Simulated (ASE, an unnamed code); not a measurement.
**What do other settings change for random rock-salt alloy of CaS and PbS (64 atoms)?**

The cell holds 64 atoms: 24 Ca, 32 S and 8 Pb. Its edges and angles: a = 11.503 Å, b = 11.503 Å, c = 11.503 Å, α = 90.0°, β = 90.0°, γ = 90.0°. It derives from CaS (rock-salt) and PbS, repeated 2×2×2. Rock-salt CaS, 2 x 2 x 2 conventional cells, 8 of 32 Ca sites given to Pb at random (x = 0.250), lattice by Vegard's rule (a = 5.752 Å); not relaxed, displaced by a Gaussian of 0.02 Å.

Geometry: as in the input.

Reference run: Kohn-Sham DFT, PBE, PAW (set soft_2), plane waves (unnamed code), cutoff 420 eV, Γ point, fermi-dirac smearing of 0.05 eV.

```
r.m.s. force component                           : 0.2621 eV/Å
pressure                                         : 2.017 GPa
gap (highest filled to lowest empty level) : 1.895 eV
SCF cycles                                       : 8
time                                             : 20 s on 8 threads of Arm Neoverse N1, shared host
```

Variants, in no order:
A. functional PBE0
B. k-mesh 2×2×2
C. JTH PAW set (1800 eV)

**Question.** Rank the variants by how far their forces lie from the reference's, least first.

C, A, B.

```
                 variant  Δ force, r.m.s. (meV/Å)  share of r.m.s. force (%)
C. JTH PAW set (1800 eV)                     2.23                      0.850
      A. functional PBE0                     13.8                       5.25
         B. k-mesh 2×2×2                     23.9                       9.13
```

[Logs are printed without paths, hosts, clocks, repeated set-up lines and the standing remarks that a program may print on its own settings, such as how far it seeks lower states.]

[Hosts, paths, dates, database ids (printed as entryN), source tags and the programs' standing remarks are cut or masked in the printed files.]
